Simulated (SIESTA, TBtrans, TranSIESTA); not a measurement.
# Transport through Ni(111) with the stacking steps - -, part 3 of 5

A study of how the conductance of Ni(111) with the stacking steps - - changes with the level of theory. The current runs along the third cell vector; the first and last atoms are layers of the leads.

SIESTA 5.4.2, TranSIESTA 5.4.2 and TBtrans 5.4.2; PBE, numerical atomic orbitals (DZP), PseudoDojo norm-conserving files converted to PSML; other levels are named step by step (the session's first sound run).

So far. Step 2 (One principal layer of the lead): SIESTA lists orbital radii in bohr. The longest on the lead's atoms, 6.17 bohr, is 3.26 Å, so two such orbitals overlap up to 6.53 Å; the nearest atoms of layers two apart are 14.30 Å apart. The projectors of the pseudopotentials let the Hamiltonian reach a little farther than the overlap. Step 3 (Self-consistent junction, 0 V, case PBE, DZP): The open region is not held to a fixed charge; it ends 7.8e-5 electron under neutrality, which is small.

## (4) Transmission at zero bias, case PBE, DZP

This step: PBE, numerical atomic orbitals (DZP), PseudoDojo norm-conserving files converted to PSML; open system by non-equilibrium Green functions (TBtrans 5.4.2).

T(E) comes from the Green function of the saved Hamiltonian with both leads attached, energy by energy.

TBT.fdf reads:

```
TS.Voltage 0 eV
%block TBT.k
  20 0 0 0.0
  0 20 0 0.0
  0 0 1 0.0
%endblock TBT.k
%block TBT.Contour.line
  from -1.02 eV to 1.02 eV
  delta 0.04 eV
  method mid-rule
%endblock TBT.Contour.line
TBT.T.Bulk true
TBT.DOS.Gf true
TBT.T.Eig 0
TBT.Elecs.Eta 0.0001 eV
%include DEV.fdf
```

Started as:

```console
$ OMP_NUM_THREADS=1 mpirun -n 8 tbtrans TBT.fdf > dzp.tbt0.out
```

What it wrote:

```text
[set-up: chosen lines alone; mixer, timer, moment and ruler lines and repeats of a warning are left out throughout]
                           *  WELCOME TO TBtrans  *
reinit: Reading from file TBT.fdf
reinit: System Label: DEV
tbt: Number of transport k-points = 202
tbt: Electronic temperature (reference)             =  300.0000 K
tbt: No applied bias
tbt:           >> Electrodes <<
tbt: >> Left
tbt:   Chemical shift                               =    0.000000 eV
tbt:   Electronic temperature                       =  300.000000 K
tbt:   Electrode self-energy imaginary Eta          =  0.1000E-03 eV
tbt: >> Right
tbt:   Chemical shift                               =    0.000000 eV
tbt:   Electronic temperature                       =  300.000000 K
tbt:   Electrode self-energy imaginary Eta          =  0.1000E-03 eV
ts:              >> TBtrans contour <<
 Left principal cell is perfect!
 Right principal cell is perfect!
Region (10): [A]-device
  [ 7 -- 16 ]
  [ 1 -- 6 ]
  [ 7 -- 9 ]
  [ 17 -- 22 ]
  [ 14 -- 16 ]
Region (5): [TRI] device region
tbt: [memory] sum of electrode and sparse: 8.334 MB
tbt: Estimated file size of DEV.TBT_UP.nc: 16.557 MB
[...]
Currents (ensure entire Fermi function window):
Left -> Right, V [V] / I [A]:  0.00000     V /  0.00000     A
Left -> Right, V [V] / P [W]:  0.00000     V /  0.00000     W
[...]
tbt: Estimated file size of DEV.TBT_DN.nc: 16.557 MB
[...]
Currents (ensure entire Fermi function window):
Left -> Right, V [V] / I [A]:  0.00000     V /  0.00000     A
Left -> Right, V [V] / P [W]:  0.00000     V /  0.00000     W
```

The job ended after 11 min (8 MPI ranks of Arm Neoverse N1, shared host; peak memory 0.5 GiB).

This step gave:

```yaml
transmission_of_spin_up: 0.5893
transmission_of_spin_down: 1.545
open_channels_spin_up: 0.6520
open_channels_spin_down: 1.828
conductance: 1.040 G₀
conductance_per_area: 1.50e15 S/m²
```

Each spin. Transmission against energy, zero at the Fermi level:

```csv
energy (eV),up,down
-1.000,1.41,0.826
-0.920,1.62,0.881
-0.800,1.67,1.02
-0.720,1.33,1.03
-0.600,0.513,1.03
-0.520,0.453,1.11
-0.440,0.487,1.04
-0.320,0.545,1.08
-0.240,0.556,1.24
-0.160,0.560,1.33
-0.040,0.576,1.48
0.000,0.589,1.54
0.040,0.604,1.53
0.160,0.670,1.06
0.240,0.672,0.812
0.320,0.670,0.626
0.440,0.673,0.566
0.520,0.678,0.573
0.600,0.688,0.574
0.720,0.715,0.603
0.800,0.723,0.620
0.920,0.773,0.666
1.000,0.753,0.667
```

At the mean Fermi level; k in fractions of b1, b2. Transmission by k, spin up, the first 40 of 202 rows:

```csv
k1,k2,weight,t
-0.45,3.25e-17,0.005,0.7261
-0.4,9.44e-18,0.005,0.6168
-0.35,2.17e-17,0.005,0.9961
-0.3,-1.76e-18,0.005,0.9999
-0.25,1.02e-17,0.005,0.9997
-0.2,4.72e-18,0.005,0.9998
-0.15,-8.79e-19,0.005,0.9999
-0.1,2.36e-18,0.005,0.9999
-0.05,1.18e-18,0.005,0.9973
0,0,0.0025,1.91e-11
0.5,-2.03e-17,0.0025,0.62
-0.45,0.05,0.005,0.2219
-0.4,0.05,0.005,0.7744
-0.35,0.05,0.005,0.9753
-0.3,0.05,0.005,0.9998
-0.25,0.05,0.005,0.9985
-0.2,0.05,0.005,0.9987
-0.15,0.05,0.005,0.9994
-0.1,0.05,0.005,0.9999
-0.05,0.05,0.005,0.9998
0,0.05,0.005,0.9973
0.05,0.05,0.005,0.9973
0.1,0.05,0.005,0.9998
0.15,0.05,0.005,0.9999
0.2,0.05,0.005,0.9995
0.25,0.05,0.005,0.9987
0.3,0.05,0.005,0.9985
0.35,0.05,0.005,0.9999
0.4,0.05,0.005,0.9752
0.45,0.05,0.005,0.7735
0.5,0.05,0.005,0.2213
-0.45,0.1,0.005,9.13e-13
-0.4,0.1,0.005,5.28e-12
-0.35,0.1,0.005,0.4468
-0.3,0.1,0.005,0.9988
-0.25,0.1,0.005,0.9919
-0.2,0.1,0.005,0.9918
-0.15,0.1,0.005,0.9959
-0.1,0.1,0.005,0.9992
-0.05,0.1,0.005,0.9999
```

Mulliken DOS an atom, spin up over height of the atomic layer and energy from the Fermi level.

Values in states/eV, 22 rows by 10 columns, each cell a mean:
```
0.15 0.16 0.15 0.16 0.15 0.15 0.15 0.15 0.15 0.15
0.17 0.18 0.19 0.20 0.19 0.18 0.18 0.18 0.19 0.18
0.14 0.15 0.16 0.17 0.16 0.15 0.14 0.14 0.13 0.13
0.14 0.15 0.16 0.15 0.16 0.15 0.15 0.15 0.15 0.15
0.12 0.12 0.13 0.12 0.13 0.12 0.12 0.12 0.12 0.11
0.13 0.13 0.13 0.12 0.13 0.13 0.14 0.14 0.14 0.13
0.14 0.14 0.13 0.13 0.13 0.14 0.14 0.15 0.15 0.14
0.14 0.14 0.13 0.14 0.13 0.14 0.15 0.14 0.15 0.14
0.18 0.18 0.16 0.17 0.16 0.18 0.19 0.18 0.18 0.18
0.21 0.22 0.23 0.24 0.23 0.22 0.21 0.20 0.20 0.19
0.16 0.17 0.19 0.20 0.19 0.17 0.16 0.16 0.17 0.16
0.13 0.14 0.15 0.15 0.15 0.14 0.14 0.13 0.13 0.12
0.14 0.14 0.14 0.13 0.14 0.14 0.14 0.15 0.15 0.15
0.13 0.13 0.14 0.14 0.14 0.13 0.13 0.13 0.12 0.12
0.26 0.25 0.20 0.20 0.20 0.25 0.27 0.25 0.21 0.19
0.24 0.27 0.26 0.28 0.26 0.27 0.24 0.22 0.21 0.20
0.15 0.19 0.20 0.23 0.20 0.19 0.15 0.15 0.15 0.15
0.91 0.92 0.86 0.82 0.86 0.92 0.91 0.93 0.93 0.91
2.37 2.53 2.40 2.28 2.39 2.53 2.34 2.42 2.28 2.39
2.63 2.54 2.46 2.55 2.46 2.53 2.58 2.64 2.66 2.80
1.69 1.78 1.83 1.94 1.82 1.78 1.68 1.65 1.64 1.64
1.41 1.51 1.37 1.52 1.37 1.51 1.40 1.48 1.50 1.53
```
Columns: height of the atomic layer (Å) from 13.2 to 31.5; rows upwards: energy from the Fermi level (eV) from -1 to 1.

At the mean Fermi level; k in fractions of b1, b2. Transmission by k, spin down, the first 40 of 202 rows:

```csv
k1,k2,weight,t
-0.45,3.25e-17,0.005,1.928
-0.4,9.44e-18,0.005,2.352
-0.35,2.17e-17,0.005,1.664
-0.3,-1.76e-18,0.005,1.984
-0.25,1.02e-17,0.005,1.994
-0.2,4.72e-18,0.005,1.988
-0.15,-8.79e-19,0.005,1.968
-0.1,2.36e-18,0.005,1.938
-0.05,1.18e-18,0.005,1.938
0,0,0.0025,1.883
0.5,-2.03e-17,0.0025,1.973
-0.45,0.05,0.005,1.423
-0.4,0.05,0.005,1.213
-0.35,0.05,0.005,1.784
-0.3,0.05,0.005,1.993
-0.25,0.05,0.005,1.914
-0.2,0.05,0.005,1.894
-0.15,0.05,0.005,1.859
-0.1,0.05,0.005,1.838
-0.05,0.05,0.005,1.879
0,0.05,0.005,1.938
0.05,0.05,0.005,1.939
0.1,0.05,0.005,1.88
0.15,0.05,0.005,1.839
0.2,0.05,0.005,1.86
0.25,0.05,0.005,1.895
0.3,0.05,0.005,1.915
0.35,0.05,0.005,2.012
0.4,0.05,0.005,1.786
0.45,0.05,0.005,1.208
0.5,0.05,0.005,1.422
-0.45,0.1,0.005,2.08e-7
-0.4,0.1,0.005,0.08139
-0.35,0.1,0.005,0.9981
-0.3,0.1,0.005,1.979
-0.25,0.1,0.005,2.595
-0.2,0.1,0.005,1.713
-0.15,0.1,0.005,1.68
-0.1,0.1,0.005,1.713
-0.05,0.1,0.005,1.838
```

Mulliken DOS an atom, spin down over height of the atomic layer and energy from the Fermi level.

Values in states/eV, 22 rows by 10 columns, each cell a mean:
```
0.23 0.20 0.18 0.17 0.18 0.20 0.23 0.24 0.25 0.25
0.26 0.28 0.27 0.28 0.27 0.27 0.26 0.24 0.24 0.26
0.17 0.20 0.22 0.23 0.22 0.20 0.18 0.17 0.17 0.16
0.14 0.16 0.18 0.19 0.18 0.16 0.14 0.14 0.14 0.13
0.16 0.16 0.17 0.18 0.17 0.16 0.16 0.16 0.16 0.16
0.18 0.17 0.18 0.19 0.18 0.17 0.18 0.18 0.18 0.18
0.46 0.40 0.35 0.34 0.35 0.41 0.46 0.49 0.49 0.52
0.95 0.84 0.75 0.58 0.75 0.85 0.95 0.94 0.90 0.83
1.60 1.58 2.04 2.40 2.04 1.58 1.58 1.45 1.45 1.60
2.46 2.24 2.28 2.21 2.27 2.23 2.43 2.34 2.37 2.46
1.96 1.88 2.06 2.08 2.05 1.88 1.94 1.88 1.83 1.80
1.34 1.44 1.42 1.62 1.42 1.45 1.33 1.40 1.40 1.47
1.04 1.18 1.21 1.29 1.21 1.18 1.03 1.02 1.05 1.04
1.28 1.30 1.20 1.25 1.20 1.30 1.26 1.38 1.43 1.46
1.12 1.41 1.39 1.72 1.38 1.41 1.11 1.02 0.96 0.98
1.06 0.98 0.99 1.00 0.99 0.98 1.04 1.06 1.05 1.07
1.33 1.23 1.31 1.13 1.31 1.23 1.32 1.23 1.30 1.29
1.31 1.28 1.32 0.93 1.32 1.28 1.30 1.27 1.13 1.15
1.41 1.03 0.99 0.90 0.99 1.03 1.39 1.39 1.32 1.40
1.44 1.21 1.09 1.04 1.09 1.21 1.43 1.33 1.41 1.40
1.16 1.08 0.88 0.95 0.88 1.08 1.15 1.21 1.16 1.20
0.88 0.90 0.77 0.84 0.77 0.90 0.87 0.91 0.88 0.93
```
Columns: height of the atomic layer (Å) from 13.2 to 31.5; rows upwards: energy from the Fermi level (eV) from -1 to 1.

Each spin. The open channels of the lead by energy, zero at the Fermi level:

```csv
energy (eV),up,down
-1.000,1.72,1.36
-0.920,1.88,1.54
-0.800,2.21,1.59
-0.720,1.91,1.60
-0.600,0.645,1.47
-0.520,0.517,1.57
-0.440,0.577,1.46
-0.320,0.592,1.38
-0.240,0.592,1.55
-0.160,0.622,1.58
-0.040,0.652,1.68
0.000,0.652,1.83
0.040,0.682,1.77
0.160,0.697,1.59
0.240,0.697,1.18
0.320,0.697,0.994
0.440,0.727,0.651
0.520,0.727,0.637
0.600,0.727,0.637
0.720,0.772,0.641
0.800,0.759,0.667
0.920,0.802,0.726
1.000,0.787,0.727
```

Each spin; device region. Table of density of states by energy, zero at the Fermi level; read off at these points; values in states/eV:

```csv
energy (eV),up,down
-1.000,12.1,8.52
-0.920,15.6,10.8
-0.800,26.4,12.9
-0.720,28.3,11.7
-0.600,6.29,14.8
-0.520,1.78,13.8
-0.440,2.28,10.1
-0.320,1.77,15.9
-0.240,1.31,11.9
-0.160,1.38,10.9
-0.040,1.38,14.7
0.000,1.37,15.6
0.040,1.84,15.8
0.160,2.58,20.8
0.240,1.68,22.6
0.320,1.42,9.16
0.440,1.38,3.84
0.520,1.32,1.73
0.600,1.21,1.60
0.720,1.63,1.55
0.800,1.44,1.91
0.920,1.72,2.93
1.000,1.45,1.87
```

The conductance is 1.04 G0. By hand: With G0 = 2e²/h = 77.48 µS, G = 1.04 × 77.48 µS = 80.6 µS, a resistance of 12.4 kΩ a cell. Per area that is a resistance of 6.7e-4 Ω µm².

## (5) The junction at zero bias, case energy shift 0.02 Ry

This step: PBE, numerical atomic orbitals (DZP), PseudoDojo norm-conserving files converted to PSML; open system by non-equilibrium Green functions (TranSIESTA 5.4.2).

Changed here: energy shift 0.02 Ry. The energy shift sets how far the orbitals reach: a smaller one gives longer tails, which matter for tunnelling. The electrode was run again at this level first.

DEV.fdf reads:

```
SystemLabel DEV
NumberOfAtoms 22
NumberOfSpecies 1
%block ChemicalSpeciesLabel
  1 28 Ni
%endblock ChemicalSpeciesLabel
LatticeConstant 1.0 Ang
%block LatticeVectors
  2.489016 0.000000 0.000000
  1.244508 2.155551 0.000000
  0.000000 0.000000 44.710005
%endblock LatticeVectors
AtomicCoordinatesFormat Ang
%block AtomicCoordinatesAndAtomicSpecies
  0.000000 0.000000 1.016136 1
  1.244508 0.718517 3.048409 1
  2.489016 1.437034 5.080682 1
  0.000000 0.000000 7.112955 1
  1.244508 0.718517 9.145228 1
  2.489016 1.437034 11.177501 1
  0.000000 0.000000 13.209774 1
  1.244508 0.718517 15.242047 1
  2.489016 1.437034 17.274320 1
  1.244508 0.718517 19.306593 1
  0.000000 0.000000 21.338866 1
  1.244508 0.718517 23.371139 1
  2.489016 1.437034 25.403412 1
  0.000000 0.000000 27.435685 1
  1.244508 0.718517 29.467958 1
  2.489016 1.437034 31.500231 1
  0.000000 0.000000 33.532504 1
  1.244508 0.718517 35.564777 1
  2.489016 1.437034 37.597050 1
  0.000000 0.000000 39.629322 1
  1.244508 0.718517 41.661595 1
  2.489016 1.437034 43.693868 1
%endblock AtomicCoordinatesAndAtomicSpecies
%block DM.InitSpin
  1 0.70
  2 0.70
  3 0.70
  4 0.70
  5 0.70
  6 0.70
  7 0.70
  8 0.70
  9 0.70
  10 0.70
  11 0.70
  12 0.70
  13 0.70
  14 0.70
  15 0.70
  16 0.70
  17 0.70
  18 0.70
  19 0.70
  20 0.70
  21 0.70
  22 0.70
%endblock DM.InitSpin
XC.Functional GGA
XC.Authors PBE
PAO.BasisSize DZP
PAO.EnergyShift 0.02 Ry
PAO.SplitNorm 0.15
Mesh.Cutoff 300 Ry
ElectronicTemperature 300 K
Spin polarized
MaxSCFIterations 200
SCF.MustConverge true
SCF.DM.Tolerance 0.002
SCF.H.Tolerance 0.03 eV
TS.SCF.DM.Tolerance 0.0001
TS.SCF.H.Tolerance 2.205e-04 Ry
SCF.Mixer.Method Pulay
SCF.Mixer.Weight 0.05
SCF.Mixer.History 10
WriteMullikenPop 1
%block kgrid.MonkhorstPack
  10 0 0 0.0
  0 10 0 0.0
  0 0 2 0.0
%endblock kgrid.MonkhorstPack
%block TS.Elecs
  Left
  Right
%endblock TS.Elecs
%block TS.Elec.Left
  HS ELEC.TSHS
  DM-init bulk
  chemical-potential Left
  semi-inf-direction -A3
  electrode-position 1
  bulk true
  Eta 0.0001 eV
  Out-of-core true
  tbt.Out-of-core false
%endblock TS.Elec.Left
%block TS.Elec.Right
  HS ELEC.TSHS
  DM-init bulk
  chemical-potential Right
  semi-inf-direction +A3
  electrode-position end -1
  bulk true
  Eta 0.0001 eV
  Out-of-core true
  tbt.Out-of-core false
%endblock TS.Elec.Right
%block TS.ChemPots
  Left
  Right
%endblock TS.ChemPots
%block TS.ChemPot.Left
  mu V/2
  contour.eq
    begin
      C-Left
      T-Left
    end
%endblock TS.ChemPot.Left
%block TS.Contour.C-Left
  part circle
  from -130.0 eV + V/2 to -10 kT + V/2
  points 40
  method g-legendre
%endblock TS.Contour.C-Left
%block TS.Contour.T-Left
  part tail
  from prev to inf
  points 10
  method g-fermi
%endblock TS.Contour.T-Left
%block TS.ChemPot.Right
  mu -V/2
  contour.eq
    begin
      C-Right
      T-Right
    end
%endblock TS.ChemPot.Right
%block TS.Contour.C-Right
  part circle
  from -130.0 eV - V/2 to -10 kT - V/2
  points 40
  method g-legendre
%endblock TS.Contour.C-Right
%block TS.Contour.T-Right
  part tail
  from prev to inf
  points 10
  method g-fermi
%endblock TS.Contour.T-Right
TS.Elecs.Neglect.Principal true
TS.Contours.Eq.Pole 2.5 eV
%block TS.Contours.nEq
  neq
%endblock TS.Contours.nEq
%block TS.Contour.nEq.neq
  part line
  from -|V|/2 - 5 kT to |V|/2 + 5 kT
  delta 0.02 eV
  method mid-rule
%endblock TS.Contour.nEq.neq
Diag.ParallelOverK true
SaveElectrostaticPotential true
DM.UseSaveDM true
SolutionMethod transiesta
TS.Voltage 0 eV
TS.SCF.dQ.Converge false
TS.Contours.nEq.Eta 0.005 eV
```

Started as:

```console
$ OMP_NUM_THREADS=1 mpirun -n 8 siesta DEV.fdf > short.scf0.out
```

What it wrote:

```text
[...]
initatomlists: Number of atoms, orbitals, and projectors:     22   418   396
siesta: k-grid: Number of k-points = 116
ts: Voltage                                         =    0.0000 Volts
Attempting to read DM, EDM from TSDE file... Failed...
Attempting to read DM from file... Failed...
InitMesh: MESH = 24 x 24 x 480 = 276480
[...]
iscf     Eharris(eV)        E_KS(eV)     FreeEng(eV)     dDmax    Ef(eV) dHmax(eV)
[...]
ts-scf:   34  -117577.101454  -117577.100499  -117577.100499  0.000234 -3.352333  0.005014
[...]
ts-scf:   36  -117577.099796  -117577.099877  -117577.099877  0.000217 -3.352333  0.001568
ts-q:   180.108   108.108    -0.108   108.108    -0.108 -0.196E-04  0.155E+02
ts-scf:   37  -117577.099661  -117577.099766  -117577.099766  0.000025 -3.352333  0.001553
[...]
SCF Convergence by DM+H criterion
max |DM_out - DM_in|         :     0.0000251141
max |H_out - H_in|      (eV) :     0.0015533582
     Q(TS) - Q(dev)          :    -0.0000195608
SCF cycle converged after 37 iterations
Total charge                  [Q]  :    205.73470    190.26528    395.99998
Excess charge                [dQ]  : -1.95608E-05
siesta:         Total = -100395.921683
siesta:         Fermi =      -3.352333
Job completed
```

Wall time 25 min (8 MPI ranks); peak memory 1.6 GiB.

Mulliken moment by atom:

```csv
atom,Mulliken moment (μB)
Ni1,0.706
Ni2,0.705
Ni3,0.706
Ni4,0.706
Ni5,0.705
Ni6,0.706
Ni7,0.706
Ni8,0.696
Ni9,0.699
Ni10,0.688
Ni11,0.700
Ni12,0.696
Ni13,0.706
Ni14,0.704
Ni15,0.704
Ni16,0.704
Ni17,0.706
Ni18,0.705
Ni19,0.706
Ni20,0.706
Ni21,0.705
Ni22,0.706
```

The open region is not held to a fixed charge; it ends 2.0e-5 electron under neutrality, which is small.

## (6) T(E) at 0 V, case energy shift 0.02 Ry

This step: PBE, numerical atomic orbitals (DZP), PseudoDojo norm-conserving files converted to PSML; open system by non-equilibrium Green functions (TBtrans 5.4.2).

TBT.fdf is that of step 4.

Started as:

```console
$ OMP_NUM_THREADS=1 mpirun -n 8 tbtrans TBT.fdf > short.tbt0.out
```

What it wrote:

```text
[set-up: chosen lines alone; mixer, timer, moment and ruler lines and repeats of a warning are left out throughout]
                           *  WELCOME TO TBtrans  *
reinit: Reading from file TBT.fdf
reinit: System Label: DEV
tbt: Number of transport k-points = 202
tbt: Electronic temperature (reference)             =  300.0000 K
tbt: No applied bias
tbt:           >> Electrodes <<
tbt: >> Left
tbt:   Chemical shift                               =    0.000000 eV
tbt:   Electronic temperature                       =  300.000000 K
[...]
Left principal cell is perfect!
 Right principal cell is perfect!
Region (10): [A]-device
  [ 7 -- 16 ]
  [ 1 -- 6 ]
  [ 7 -- 8 ]
  [ 17 -- 22 ]
  [ 15 -- 16 ]
Region (6): [TRI] device region
tbt: [memory] sum of electrode and sparse: 6.779 MB
tbt: Estimated file size of DEV.TBT_UP.nc: 16.557 MB
[...]
Currents (ensure entire Fermi function window):
Left -> Right, V [V] / I [A]:  0.00000     V /  0.00000     A
Left -> Right, V [V] / P [W]:  0.00000     V /  0.00000     W
[...]
tbt: Estimated file size of DEV.TBT_DN.nc: 16.557 MB
[...]
Currents (ensure entire Fermi function window):
Left -> Right, V [V] / I [A]:  0.00000     V /  0.00000     A
Left -> Right, V [V] / P [W]:  0.00000     V /  0.00000     W
```

Elapsed: 11 min, on 8 MPI ranks; peak memory 0.47 GiB.

Each spin. Table of transmission by energy, zero at the Fermi level:

```csv
energy (eV),up,down
-1.000,1.40,0.774
-0.960,1.49,0.725
-0.880,1.68,0.826
-0.840,1.66,0.877
-0.800,1.62,0.936
-0.720,1.12,0.992
-0.680,0.914,0.978
-0.640,0.569,0.960
-0.560,0.451,0.974
-0.520,0.467,1.06
-0.440,0.508,1.11
-0.400,0.528,1.03
-0.360,0.542,1.03
-0.280,0.556,1.07
-0.240,0.558,1.16
-0.200,0.560,1.26
-0.120,0.568,1.34
-0.080,0.581,1.32
-0.040,0.592,1.45
0.000,0.606,1.51
0.040,0.610,1.44
0.080,0.632,1.40
0.120,0.672,1.14
0.200,0.672,0.851
0.240,0.670,0.794
0.280,0.668,0.655
0.360,0.671,0.526
0.400,0.673,0.559
0.440,0.674,0.568
0.520,0.682,0.581
0.560,0.689,0.569
0.640,0.692,0.591
0.680,0.704,0.601
0.720,0.714,0.608
0.800,0.765,0.626
0.840,0.770,0.652
0.880,0.753,0.667
0.960,0.747,0.664
1.000,0.746,0.670
```

The conductance is 1.02 G0, 1.5 % under that of the case PBE, DZP. Per area that is a resistance of 6.8e-4 Ω µm².

## (7) The junction at zero bias, case functional LDA

This step: LDA, numerical atomic orbitals (DZP), PseudoDojo norm-conserving files converted to PSML; open system by non-equilibrium Green functions (TranSIESTA 5.4.2).

Changed here: functional LDA. The functional moves the levels of the channel against the Fermi level. The electrode was run again at this level first.

DEV.fdf, as its differences from that of step 5:

```diff
@@ -61,6 +61,6 @@
 %endblock DM.InitSpin
-XC.Functional GGA
-XC.Authors PBE
+XC.Functional LDA
+XC.Authors PW92
 PAO.BasisSize DZP
-PAO.EnergyShift 0.02 Ry
+PAO.EnergyShift 0.01 Ry
 PAO.SplitNorm 0.15
```

Started as:

```console
$ OMP_NUM_THREADS=1 mpirun -n 8 siesta DEV.fdf > lda.scf0.out
```

What it wrote:

```text
[...]
initatomlists: Number of atoms, orbitals, and projectors:     22   418   396
siesta: k-grid: Number of k-points = 116
ts: Voltage                                         =    0.0000 Volts
Attempting to read DM, EDM from TSDE file... Failed...
Attempting to read DM from file... Failed...
InitMesh: MESH = 24 x 24 x 480 = 276480
[...]
iscf     Eharris(eV)        E_KS(eV)     FreeEng(eV)     dDmax    Ef(eV) dHmax(eV)
[...]
ts-scf:   47  -117361.613208  -117361.613449  -117361.613449  0.000159 -4.719331  0.002125
[...]
ts-scf:   49  -117361.613307  -117361.613652  -117361.613652  0.000129 -4.719331  0.001491
ts-q:   179.878   107.878     0.122   107.878     0.122 -0.597E-04  0.148E+02
ts-scf:   50  -117361.613995  -117361.613821  -117361.613821  0.000078 -4.719331  0.000358
[...]
SCF Convergence by DM+H criterion
max |DM_out - DM_in|         :     0.0000779709
max |H_out - H_in|      (eV) :     0.0003582037
     Q(TS) - Q(dev)          :    -0.0000597059
SCF cycle converged after 50 iterations
Total charge                  [Q]  :    205.38760    190.61234    395.99994
Excess charge                [dQ]  : -5.97059E-05
siesta:         Total = -100344.194326
siesta:         Fermi =      -4.719331
Job completed
```

Elapsed: 41 min, on 8 MPI ranks; peak memory 1.7 GiB.

Mulliken moment by atom:

```csv
atom,Mulliken moment (μB)
Ni1,0.672
Ni2,0.672
Ni3,0.672
Ni4,0.672
Ni5,0.672
Ni6,0.672
Ni7,0.674
Ni8,0.668
Ni9,0.675
Ni10,0.662
Ni11,0.675
Ni12,0.668
Ni13,0.674
Ni14,0.674
Ni15,0.672
Ni16,0.672
Ni17,0.672
Ni18,0.672
Ni19,0.672
Ni20,0.672
Ni21,0.672
Ni22,0.672
```

The open region is not held to a fixed charge; it ends 6.0e-5 electron under neutrality, which is small.

[end of part 3 of 5]

[Logs are printed without paths, hosts, clocks, repeated set-up lines and the standing remarks that a program may print on its own settings, such as how far it seeks lower states.]

[Hosts, paths, dates, database ids (printed as entryN), source tags and the programs' standing remarks are cut or masked in the printed files.]

[The hand estimate by Mott's formula is printed only where it lies within 25 % of the full integral.]
